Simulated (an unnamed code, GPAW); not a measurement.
# A 6-layer slab of Y(0001): converging a work function

Wanted: a convergence study on the slab a 6-layer slab of Y(0001).

Calculated with GPAW 26.7.0 and the unnamed code; unnamed-code plane waves; slab in vacuum with a dipole correction, relaxation, in the first sound run; inputs show where later runs differ.

### Step 1. Set-up

The cell holds 6 atoms: 6 Y. Cell: a = 3.650 Å, b = 3.650 Å, c = 28.335 Å, α = 90.0°, β = 90.0°, γ = 60.0°. Vacuum lies along c.

Coordinates:

```cif
data_structure
_symmetry_space_group_name_H-M 'P 1'
_symmetry_Int_Tables_number 1
_cell_length_a 3.6500
_cell_length_b 3.6500
_cell_length_c 28.3354
_cell_angle_alpha 90.000
_cell_angle_beta 90.000
_cell_angle_gamma 60.000
_cell_volume 326.92
loop_
_atom_site_label
_atom_site_type_symbol
_atom_site_fract_x
_atom_site_fract_y
_atom_site_fract_z
_atom_site_occupancy
Y1 Y 0.66667 0.66667 0.24704 1
Y2 Y 0.00000 0.00000 0.34822 1
Y3 Y 0.66667 0.66667 0.44941 1
Y4 Y 0.00000 0.00000 0.55059 1
Y5 Y 0.66667 0.66667 0.65178 1
Y6 Y 0.00000 0.00000 0.75296 1
```

### Step 2. Relaxing the atoms

The atoms are relaxed first, since the surface dipole, and with it the work function, follows the positions of the outer layers. The lowest 3 atoms are held at bulk positions and keep their forces.

input.yaml reads:

```yaml
crystal:
  lattice:
    - [3.65, 0.0, 0.0]
    - [1.825, 3.1609927238, 0.0]
    - [0.0, 0.0, 28.335375]
  atoms:
    - { symbol: "Y", position: [0.6666666667, 0.6666666667, 0.247041022] }
    - { symbol: "Y", position: [0.0, 0.0, 0.3482246132] }
    - { symbol: "Y", position: [0.6666666667, 0.6666666667, 0.4494082044] }
    - { symbol: "Y", position: [0.0, 0.0, 0.5505917956] }
    - { symbol: "Y", position: [0.6666666667, 0.6666666667, 0.6517753868] }
    - { symbol: "Y", position: [0.0, 0.0, 0.752958978] }
kpoints:
  mp_grid: { grid: [10, 10, 1] }
hamiltonian:
  xc: pbe
scf:
  occupations: { method: fermi_dirac, width: 0.1 }
efield:
  axis: 3
  dipole_correction: true
  ramp_width: 0.05
relax:
  f_tol: 0.02
  max_steps: 60
  constraints: [{ sites: [0, 1, 2] }]
output:
  write_potential: true
  write_density: true
  volumetric_format: npy
```

Run with:

```bash
dft run input.yaml --threads 4 --pin off --max-ram 8192MiB --backend cpu --events-out ev --progress --plain --runs-dir out
```

Numbers of over 12 decimals in the logs are rounded to 6 here.

Log:

```text
Engine: dft, aarch64-unknown-linux-gnu
Pseudopotentials: kind: paw
Pseudopotential: Y, paw, valence charge 11, recommended cutoff 420 eV (normal), Y.paw
Functional definition: PBE
  parameter kappa = 0.804
  parameter beta = 0.066725
  exchange = pbe_x(kappa = kappa, mu = beta*pi^2/3)
  correlation = pbe_c(beta = beta)
Crystal: 6 atoms, lattice volume = 326.923 Å³
Basis set: ecut = 420 eV, 6251 PW (Γ), exchange–correlation on 50×50×384 points (8 copies of the dense FFT grid, shifted against one another)
Bands: 40, of which v1, the nominal top of the filled ones, is band 33 counted from 1 (32 counted from 0)
Symmetry: 6 space group operations
k-points: 14 of 100 (time reversal used)
Non-local potential: Y, projectors of the file, l = 0: 3, l = 1: 2, l = 2: 2, l = 3: 1
PAW form: soft (Blöchl's): semilocal exchange-correlation on the pseudo side does not see the compensation charge
PAW one-centre angular grid: Y, 590 points (default); XC on 64 Gauss nodes
Initial density: superposition of atomic densities (neutral atoms: chi_scale 0, normalization atom), corrected by the library's trained network
Initial wavefunctions: pseudopotential atomic-orbital guess
Functional: x = pbe(κ = 0.804, μ = 0.219515), c = pbe(β = 0.066725)
SCF iter   1: F=—  HF=-23090.778154 eV  |F-HF|=—  |Δ(HF+E_count)|=         —  Δρ=2.75e-3  dr2=7.04e-1  ethr=1.77e-3  p=0.000 e·Å  D=6.77e-14 V/Å  ΔV_dip=-0.00 eV  dr2_dipole=9.34e-7  V_vac-E_F(+/−)=3.00/3.00 eV  ⟨swp⟩=8.9  Hψ=2495  notcnv=0
efield: sawtooth ramp at fractional position 0.9750 (placed from the atoms, in the widest stretch of the axis that holds none; the zero of the levels goes with the place), width 0.0500; the density the first Hamiltonian is built on has a dipole p = 0.000 e·Å; the dipole correction subtracts the counter field D = 6.77e-14 V/Å, which shifts the + side's vacuum level by -0.00 eV against the − side's; the planar-averaged density in the ramp window peaks in size at 1.9e-4 e/Å³
preconditioner: auto → LDOS  [metal: Δε(μ)=0.006 eV  Ē_g=1.885 eV  σ=0.100 eV  W_gap=0.02  n_scr=48 (ndim 8)  ℏωp=8.7 eV  f_vac=0.331  D(μ)=13.83/eV (n_scr^D=126)  β→1.0]
SCF iter   2: F=—  HF=-23090.766374 eV  |F-HF|=—  |Δ(HF+E_count)|=   1.18e-2  Δρ=9.26e-4  dr2=1.44e-2  ethr=1.07e-3  p=0.000 e·Å  D=1.98e-6 V/Å  ΔV_dip=-0.00 eV  dr2_dipole=1.03e-5  V_vac-E_F(+/−)=3.25/3.25 eV  ⟨swp⟩=1.2  Hψ=675  notcnv=0
SCF iter   3: F=—  HF=-23090.766778 eV  |F-HF|=—  |Δ(HF+E_count)|=   4.03e-4  Δρ=5.21e-4  dr2=5.77e-3  ethr=2.19e-5  p=-0.000 e·Å  D=-1.10e-5 V/Å  ΔV_dip=0.00 eV  dr2_dipole=9.12e-6  V_vac-E_F(+/−)=3.31/3.31 eV  ⟨swp⟩=2.1  Hψ=947  notcnv=0
SCF iter   4: F=—  HF=-23090.766663 eV  |F-HF|=—  |Δ(HF+E_count)|=   1.14e-4  Δρ=1.49e-4  dr2=1.76e-4  ethr=8.74e-6  p=-0.000 e·Å  D=-1.89e-6 V/Å  ΔV_dip=0.00 eV  dr2_dipole=2.25e-7  V_vac-E_F(+/−)=3.34/3.34 eV  ⟨swp⟩=2.0  Hψ=879  notcnv=0
SCF iter   5: F=—  HF=-23090.766663 eV  |F-HF|=—  |Δ(HF+E_count)|=   9.67e-8  Δρ=4.83e-5  dr2=3.90e-5  ethr=2.67e-7  p=-0.000 e·Å  D=-1.96e-7 V/Å  ΔV_dip=0.00 eV  dr2_dipole=2.47e-9  V_vac-E_F(+/−)=3.36/3.36 eV  ⟨swp⟩=2.6  Hψ=1049  notcnv=0
SCF iter   6: F=—  HF=-23090.766665 eV  |F-HF|=—  |Δ(HF+E_count)|=   1.22e-6  Δρ=2.14e-5  dr2=1.10e-5  ethr=1.52e-8  p=0.000 e·Å  D=7.72e-7 V/Å  ΔV_dip=-0.00 eV  dr2_dipole=3.25e-9  V_vac-E_F(+/−)=3.37/3.37 eV  ⟨swp⟩=12.4  Hψ=5078  notcnv=0
SCF iter   7: F=-23090.766664 eV  HF=-23090.766664 eV  |F-HF|=6.28e-7  |Δ(HF+E_count)|=   1.91e-7  Δρ=7.71e-6  dr2=9.05e-7  ethr=1.52e-8  p=-0.000 e·Å  D=-8.62e-8 V/Å  ΔV_dip=0.00 eV  dr2_dipole=4.24e-10  V_vac-E_F(+/−)=3.37/3.37 eV  ⟨swp⟩=11.4  Hψ=4443  notcnv=0
WARN: efield: at this solve's end the planar-averaged density reaches 2.20e-5 e/Å³ inside the ramp window [0.9397, 0.0603] (bound 1e-5 e/Å³); the window's nearer edge stands 5.29 Å from this solve's nearest atom along the axis. Its work functions, free energy, forces, stress, dipole, levels and responses can be off, and this figure does not tell by how much. A short vacuum, a low `basis.ecutwfc` or `basis.ecutrho_ratio` and negative occupations (`scf.occupations.method`) can put density there. See the manual's quickstart, § The vacuum guard
SCF 1 converged in 7 iterations: F = -23090.766664 eV  dr2 = 9.05e-7
  greatest PAW one-centre occupation: 0.994 electrons in one spin orbital (limit 2), on the Y atom at site 2 (counted from 0), in its partial waves of l = 0
relax step   1: F+E_penalty+E_count = -23090.76666382 eV  Δ(F+E_penalty+E_count) = +0.000e0 eV  max|allowed force component| = 1.760e-1 eV/Å  Δτ_max = 0.0000 Å  (7 SCF iters, dr2 threshold 1.00e-5 eV, accepted)
Initial density: handed on by an earlier stage of this run
Initial wavefunctions: those handed on with the density
iter 1 solved again at ethr=5.49e-4 eV; its pass at ethr=3.10e-3 eV (dr2=3.62e-1 eV) is discarded
SCF iter   1: F=—  HF=-23090.791686 eV  |F-HF|=—  |Δ(HF+E_count)|=         —  Δρ=2.60e-3  dr2=4.55e-1  ethr=5.49e-4  p=-0.000 e·Å  D=-9.19e-8 V/Å  ΔV_dip=0.00 eV  dr2_dipole=8.62e-2  V_vac-E_F(+/−)=3.38/3.38 eV  ⟨swp⟩=1.0  Hψ=1664  notcnv=0
efield: sawtooth ramp at fractional position 0.9750 (handed on by an earlier solve), width 0.0500; the density the first Hamiltonian is built on has a dipole p = -0.000 e·Å; the dipole correction subtracts the counter field D = -9.19e-8 V/Å, which shifts the + side's vacuum level by +0.00 eV against the − side's; the planar-averaged density in the ramp window peaks in size at 2.2e-5 e/Å³
eigensolver tolerance schedule calibrated: the retry pair's looser diagonalisation under-reported the residual by θ = 0.20 (0.27/decade); ethr = c·dr2/N_el runs at the constant in force after the calibration composes with the one it found (an armed cap, an earlier calibration), c = 1.4e-2
preconditioner: auto → LDOS  [metal: Δε(μ)=0.008 eV  Ē_g=1.919 eV  σ=0.100 eV  W_gap=0.02  n_scr=48 (ndim 8)  ℏωp=8.7 eV  f_vac=0.338  D(μ)=12.69/eV (n_scr^D=112)  β→1.0]
SCF iter   2: F=—  HF=-23090.777451 eV  |F-HF|=—  |Δ(HF+E_count)|=   1.42e-2  Δρ=1.20e-3  dr2=2.49e-2  ethr=9.43e-5  p=0.005 e·Å  D=2.72e-3 V/Å  ΔV_dip=-0.08 eV  dr2_dipole=2.10e-4  V_vac-E_F(+/−)=3.29/3.37 eV  ⟨swp⟩=2.0  Hψ=925  notcnv=0
SCF iter   3: F=—  HF=-23090.775624 eV  |F-HF|=—  |Δ(HF+E_count)|=   1.83e-3  Δρ=4.77e-4  dr2=5.73e-3  ethr=5.16e-6  p=0.002 e·Å  D=1.28e-3 V/Å  ΔV_dip=-0.04 eV  dr2_dipole=6.15e-4  V_vac-E_F(+/−)=3.33/3.37 eV  ⟨swp⟩=2.5  Hψ=1040  notcnv=0
SCF iter   4: F=—  HF=-23090.775552 eV  |F-HF|=—  |Δ(HF+E_count)|=   7.25e-5  Δρ=1.60e-4  dr2=5.88e-4  ethr=1.19e-6  p=0.002 e·Å  D=1.17e-3 V/Å  ΔV_dip=-0.03 eV  dr2_dipole=1.96e-4  V_vac-E_F(+/−)=3.34/3.37 eV  ⟨swp⟩=2.1  Hψ=943  notcnv=0
SCF iter   5: F=—  HF=-23090.775551 eV  |F-HF|=—  |Δ(HF+E_count)|=   8.89e-7  Δρ=4.82e-5  dr2=2.37e-5  ethr=1.22e-7  p=0.002 e·Å  D=9.15e-4 V/Å  ΔV_dip=-0.03 eV  dr2_dipole=1.81e-6  V_vac-E_F(+/−)=3.34/3.37 eV  ⟨swp⟩=2.1  Hψ=949  notcnv=0
SCF iter   6: F=—  HF=-23090.775551 eV  |F-HF|=—  |Δ(HF+E_count)|=   1.48e-7  Δρ=1.71e-5  dr2=3.75e-6  ethr=4.91e-9  p=0.001 e·Å  D=7.26e-4 V/Å  ΔV_dip=-0.02 eV  dr2_dipole=2.56e-7  V_vac-E_F(+/−)=3.35/3.37 eV  ⟨swp⟩=3.1  Hψ=1086  notcnv=0
SCF iter   7: F=-23090.775550 eV  HF=-23090.775551 eV  |F-HF|=1.17e-6  |Δ(HF+E_count)|=   4.39e-8  Δρ=8.63e-6  dr2=1.22e-6  ethr=4.01e-10  p=0.001 e·Å  D=6.08e-4 V/Å  ΔV_dip=-0.02 eV  dr2_dipole=1.83e-7  V_vac-E_F(+/−)=3.35/3.37 eV  ⟨swp⟩=12.5  Hψ=4752  notcnv=0
WARN: efield: at this solve's end the planar-averaged density reaches 2.19e-5 e/Å³ inside the ramp window [0.9397, 0.0603] (bound 1e-5 e/Å³); the window's nearer edge stands 5.29 Å from this solve's nearest atom along the axis. Its work functions, free energy, forces, stress, dipole, levels and responses can be off, and this figure does not tell by how much. A short vacuum, a low `basis.ecutwfc` or `basis.ecutrho_ratio` and negative occupations (`scf.occupations.method`) can put density there. See the manual's quickstart, § The vacuum guard
SCF 2 converged in 7 iterations: F = -23090.775550 eV  dr2 = 1.22e-6
  Residual-converged pass: ⟨swp⟩=1.1  Hψ=617  notcnv=0  max |occ|·‖R‖ = 7.0e-9 eV (tolerance 1.0e-8 eV)  dr2=1.22e-6  dr2_onsite=5.28e-9  max |Δocc| = 6.2e-11
  greatest PAW one-centre occupation: 0.994 electrons in one spin orbital (limit 2), on the Y atom at site 5 (counted from 0), in its partial waves of l = 0
relax step   2: F+E_penalty+E_count = -23090.77555014 eV  Δ(F+E_penalty+E_count) = -8.886e-3 eV  max|allowed force component| = 2.534e-3 eV/Å  Δτ_max = 0.1022 Å  (7 SCF iters, dr2 threshold 1.94e-6 eV, accepted)
iter 1 solved again at ethr=1.86e-9 eV; its pass at ethr=3.10e-3 eV (dr2=1.23e-6 eV) is discarded
SCF iter   1: F=—  HF=-23090.775553 eV  |F-HF|=—  |Δ(HF+E_count)|=         —  Δρ=8.65e-6  dr2=1.23e-6  ethr=1.86e-9  p=0.001 e·Å  D=6.08e-4 V/Å  ΔV_dip=-0.02 eV  dr2_dipole=1.88e-7  V_vac-E_F(+/−)=3.35/3.37 eV  ⟨swp⟩=1.0  Hψ=1456  notcnv=0
efield: sawtooth ramp at fractional position 0.9750 (handed on by an earlier solve), width 0.0500; the density the first Hamiltonian is built on has a dipole p = 0.001 e·Å; the dipole correction subtracts the counter field D = 6.08e-4 V/Å, which shifts the + side's vacuum level by -0.02 eV against the − side's; the planar-averaged density in the ramp window peaks in size at 2.2e-5 e/Å³
preconditioner: auto → LDOS  [metal: Δε(μ)=0.012 eV  Ē_g=1.908 eV  σ=0.100 eV  W_gap=0.03  n_scr=48 (ndim 8)  ℏωp=8.7 eV  f_vac=0.336  D(μ)=13.16/eV (n_scr^D=126)  β→1.0]
SCF iter   2: F=—  HF=-23090.775551 eV  |F-HF|=—  |Δ(HF+E_count)|=   1.63e-6  Δρ=7.06e-6  dr2=6.47e-7  ethr=1.86e-9  p=0.001 e·Å  D=5.74e-4 V/Å  ΔV_dip=-0.02 eV  dr2_dipole=5.23e-8  V_vac-E_F(+/−)=3.35/3.37 eV  ⟨swp⟩=2.1  Hψ=931  notcnv=0
SCF iter   3: F=-23090.775551 eV  HF=-23090.775551 eV  |F-HF|=8.25e-8  |Δ(HF+E_count)|=   8.30e-8  Δρ=1.67e-6  dr2=8.95e-8  ethr=1.52e-10  p=0.001 e·Å  D=5.70e-4 V/Å  ΔV_dip=-0.02 eV  dr2_dipole=2.23e-8  V_vac-E_F(+/−)=3.35/3.37 eV  ⟨swp⟩=8.0  Hψ=4148  notcnv=0
WARN: efield: at this solve's end the planar-averaged density reaches 2.19e-5 e/Å³ inside the ramp window [0.9397, 0.0603] (bound 1e-5 e/Å³); the window's nearer edge stands 5.29 Å from this solve's nearest atom along the axis. Its work functions, free energy, forces, stress, dipole, levels and responses can be off, and this figure does not tell by how much. A short vacuum, a low `basis.ecutwfc` or `basis.ecutrho_ratio` and negative occupations (`scf.occupations.method`) can put density there. See the manual's quickstart, § The vacuum guard
SCF 3 converged in 3 iterations: F = -23090.775551 eV  dr2 = 8.95e-8
relax step   3: F+E_penalty+E_count = -23090.77555116 eV  Δ(F+E_penalty+E_count) = -1.016e-6 eV  max|allowed force component| = 2.685e-3 eV/Å  Δτ_max = 0.0000 Å  (3 SCF iters, accepted)
NSCF: frozen V_eff on 14 k-points
the band table was solved once a step of the walk had ended and its energy, with any forces and stress, was formed, with the checks that follow a solve (2680 applications of the Hamiltonian). They found nothing against the state; the energy, forces and stress were not computed again (output.eigenvalues in the input reference)
WARN: The output density's exchange-correlation potential varies sharply where the density is thin. Do not read a vacuum level from v_tot or v_xc, or from such a field of the output density. On a cell that repeats whose density bears no net charge and no dipole along the vacuum's axis use v_es (v_loc + v_h of the components); under efield.dipole_correction with no amplitude use v_es + v_field, which holds any externa [...]
SCF converged after 3 iterations
Free energy (F): -23090.775551 eV
Harris-Foulkes:  -23090.775551 eV  (|F-HF|=8.25e-8)
Internal energy: -23090.352814 eV  (E = F + TS)
E sigma→0 (E₀):  -23090.564183 eV
Entropy (-TS):   -0.422737 eV (-70.456 meV/atom)
Fermi energy:    4.429964 eV
Dipole field:    D = 0.000727 V/Å  (p = 0.001313 e·Å, saw-weighted, corrected)
Work function:   Φ+ = 3.3513 eV   Φ− = 3.3720 eV
Levels:          The Fermi level and band energies are counted from a zero that moves with the ramp; work functions are not
Vacuum region:   at the solve's end the planar-averaged density reaches 2.19e-5 e/Å³ inside the ramp window [0.9397, 0.0603] (bound 1e-5 e/Å³)
--- Per-component energies (eV) ---
  E_band       = -1060.519120
  E_kinetic    = 1823.966091
  E_local      = -29773.675702  (includes V_loc(G=0)·N_el)
  E_nonlocal   = 301.076460
  E_hartree    = 14047.785241
  E_xc         = -1035.095867
  E_vxc        = -1187.820236  (∫ρ·V_xc dr)
  E_paw        = -16952.128282  (= ΣΔE_a)
  E_vpaw       = -319.636746  (= ΣTr[D̂ρ^β])
  E_aug_tail   = 0.000020  (compensation charges beyond the density's cutoff)
  E_efield     = 0.000000  (sawtooth field / dipole correction)
  E_vefield    = 0.001047  (∫n·V_field dr)
  E_ewald      = 8497.719224
  E_smearing   = -0.422737  (= −TS)
  E_closure    = 0.000000  (closes the sum)
  Σ components = -23090.775551   (vs F -23090.775551, Δ=0.00e0)
--- Forces (eV/Å), atoms counted from 1 ---
  atom   1  Y      0.00000000     0.00000000     0.17484955
  atom   2  Y      0.00000000    -0.00000000    -0.17657297
  atom   3  Y      0.00000000     0.00000000     0.00585954
  atom   4  Y      0.00000000    -0.00000000     0.00024055
  atom   5  Y      0.00000000     0.00000000    -0.00268545
  atom   6  Y     -0.00000000    -0.00000000    -0.00178305
  max |Σ_I F_I| component: 9.18e-5 eV/Å
--- Band table (eV; the first three rows and the last of 14) ---
  k-point 0: bands = [... 29 lower, 2.4895, 4.5968, 4.6149, 5.1712, 5.2248, 5.5336, 5.9717, 5.9717, ... 3 higher]
  k-point 1: bands = [... 29 lower, 2.6861, 4.6025, 4.6281, 4.9932, 5.0203, 5.4271, 5.7032, 5.7124, ... 3 higher]
  k-point 2: bands = [... 29 lower, 3.1821, 4.4613, 4.5020, 4.5900, 4.7376, 5.0972, 5.1451, 5.1827, ... 3 higher]
  k-point 13: bands = [... 29 lower, 3.9828, 4.0030, 4.1064, 4.1907, 4.3408, 4.5094, 4.7083, 4.8403, ... 3 higher]
--- Relaxed structure (3 steps of the walk, 3 accepted, 0 SCFs on fresh bases) ---
  F+E_penalty+E_count = -23090.77555116 eV   max|allowed force component| = 2.685e-3 eV/Å
  atoms:
    - { symbol: Y, position: [0.666667, 0.666667, 0.247041] }
    - { symbol: Y, position: [0.0, 0.0, 0.3482246132] }
    - { symbol: Y, position: [0.666667, 0.666667, 0.4494082044] }
    - { symbol: Y, position: [0, 0, 0.549931] }
    - { symbol: Y, position: [0.666667, 0.666667, 0.651422] }
    - { symbol: Y, position: [0, 0, 0.749352] }
```

Wall time 13 s (4 threads of Arm Neoverse V1, shared host); peak memory 0.66 GiB; 49 s of CPU time.

Relaxation path:

```csv
step,energy less that of the first step (eV),largest force component (eV/Å)
1,0.0000,0.1760
2,-0.0089,0.0025
3,-0.0089,0.0027
```

The run keeps the 6 symmetry operations that it works with, so distortions that break them were not tested.

The atoms that moved most (Å):

```csv
atom,dx,dy,dz,length
Y6,0.000,0.000,-0.102,0.102
Y4,0.000,0.000,-0.019,0.019
Y5,0.000,0.000,-0.010,0.010
```

The relaxed structure:

```cif
data_structure
_symmetry_space_group_name_H-M 'P 1'
_symmetry_Int_Tables_number 1
_cell_length_a 3.6500
_cell_length_b 3.6500
_cell_length_c 28.3354
_cell_angle_alpha 90.000
_cell_angle_beta 90.000
_cell_angle_gamma 60.000
_cell_volume 326.92
loop_
_atom_site_label
_atom_site_type_symbol
_atom_site_fract_x
_atom_site_fract_y
_atom_site_fract_z
_atom_site_occupancy
Y1 Y 0.66667 0.66667 0.24704 1
Y2 Y 0.00000 0.00000 0.34822 1
Y3 Y 0.66667 0.66667 0.44941 1
Y4 Y 0.00000 0.00000 0.54993 1
Y5 Y 0.66667 0.66667 0.65142 1
Y6 Y 0.00000 0.00000 0.74935 1
```

Numbers from this step:

| Property | Result |
| --- | --- |
| free energy | -23090.7756 eV |
| smearing term TS | 0.4227 eV |
| symmetry operations | 6 |
| upper work function | 3.351 eV |
| lower work function | 3.372 eV |
| dipole along the normal | 0.001313 e·Å |
| dipole field | 7.27e-4 V/Å |
| vacuum level above | 7.781 eV |
| vacuum level below | 7.802 eV |

The electrostatic potential energy of an electron (with the applied field's), less the Fermi level, planar mean oscillates, so the rows of the table below give means over windows of 2.8 Å about each position, cut where the curve ends. Its maxima inside the range that stand out by 2 % of the span (Å: eV): 8.4: 0.928, 11.4: 0.720, 14.2: 0.738, 17.0: 0.749, 19.8: 0.563. Its minima: 6.9: -13.3, 9.9: -12.9, 12.7: -12.9, 15.6: -12.9, 18.4: -12.8, 21.3: -13.3.

Table of electrostatic potential energy of an electron (with the applied field's), less the Fermi level, planar mean by z; means over each step:

z (Å), electrostatic potential energy of an electron (with the applied field's), less the Fermi level, planar mean (eV) and a bar from the least value:
```
     1.40        3.4 ##############################
     4.20        2.9 ############################
     7.00       -6.0 
     9.80       -5.6 #
    12.60       -5.7 #
    15.40       -5.7 #
    18.20       -5.6 #
    21.00       -6.0 
    23.80        2.6 ############################
    26.60        3.4 ##############################
```

The valence density, planar mean oscillates, so the rows of the table below give means over windows of 2.8 Å about each position, cut where the curve ends. Its maxima inside the range that stand out by 2 % of the span (Å: e/Å³): 6.9: 0.673, 9.9: 0.677, 12.7: 0.675, 15.6: 0.673, 18.4: 0.678, 21.3: 0.678. Its minima: 8.4: 0.102, 11.4: 0.100, 14.2: 0.102, 17.0: 0.0988, 19.8: 0.110.

Table of valence density, planar mean by z; means over each step:

```csv
z (Å),"valence density, planar mean (e/Å³)"
1.40,4.3e-5
4.20,0.00893
7.00,0.330
9.80,0.338
12.60,0.338
15.40,0.338
18.20,0.339
21.00,0.337
23.80,0.0135
26.60,6.9e-5
```

The relaxation lowered the energy of the cell by 0.00889 eV.

(Part 1 of 3 ends here.)

[Logs are printed without paths, hosts, clocks, repeated set-up lines and the standing remarks that a program may print on its own settings, such as how far it seeks lower states.]

[Hosts, paths, dates, database ids (printed as entryN), source tags and the programs' standing remarks are cut or masked in the printed files.]
